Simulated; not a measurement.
Records of electronic-structure calculations.

```cif
data_cabrcl
_symmetry_space_group_name_H-M 'P 1'
_symmetry_Int_Tables_number 1
_cell_length_a 4.0496
_cell_length_b 4.0496
_cell_length_c 26.7572
_cell_angle_alpha 90.000
_cell_angle_beta 90.000
_cell_angle_gamma 120.000
_cell_volume 380.01
loop_
_atom_site_label
_atom_site_type_symbol
_atom_site_fract_x
_atom_site_fract_y
_atom_site_fract_z
_atom_site_occupancy
Br1 Br 0.66667 0.33333 0.33636 1
Ca2 Ca 0.00000 0.00000 0.39568 1
Cl3 Cl 0.33333 0.66667 0.44587 1
Br4 Br 0.66667 0.33333 0.55408 1
Ca5 Ca 0.00000 0.00000 0.61350 1
Cl6 Cl 0.33333 0.66667 0.66364 1
_calc_subject '1T-CaClBr bilayer (AA) in a perpendicular field'
_calc_method 'plane-wave DFT, LDA, built-in PAW (and 3 further levels or steps)'
_calc_program 'unnamed code'
_calc_settings_of_one_run 'cutoff 420 eV, 12×12×1 k-mesh, smearing width 0.05 eV, 2 layers, stack 1T-CaClBr bilayer (AA)'
_calc_cost '11 runs, 2.8 min in all on 4 threads of Intel Xeon 6975P-C (Granite Rapids), shared host (the runs of this entry)'
_calc_notes 'The program’s warnings: xc potential rough in thin density. Semilocal functionals give gaps that are too small, and excitons are not included. The field series itself is without spin-orbit coupling.'
_calc_gap_without_field '4.59 eV'
_calc_ionisation_energy_upper_face '7.36 eV'
_calc_electron_affinity_upper_face '2.76 eV'
_calc_step_between_the_vacuum_levels '-0.549 eV'
_calc_equivalent_conductor_thickness_atoms_held '7.88 Å'
_calc_largest_split_over_2k_that_stays_linear_in_k_at_0p2_v_a '0 eV Å'
```

[Logs are printed without paths, hosts, clocks, repeated set-up lines and the standing remarks that a program may print on its own settings, such as how far it seeks lower states.]

[Hosts, paths, dates, database ids (printed as entryN), source tags and the programs' standing remarks are cut or masked in the printed files.]

[Maps of the electrostatic potential energy from the program leave out the sawtooth potential of an applied field or a dipole correction, so their vacuum need not be flat; planar profiles and work functions include it.]
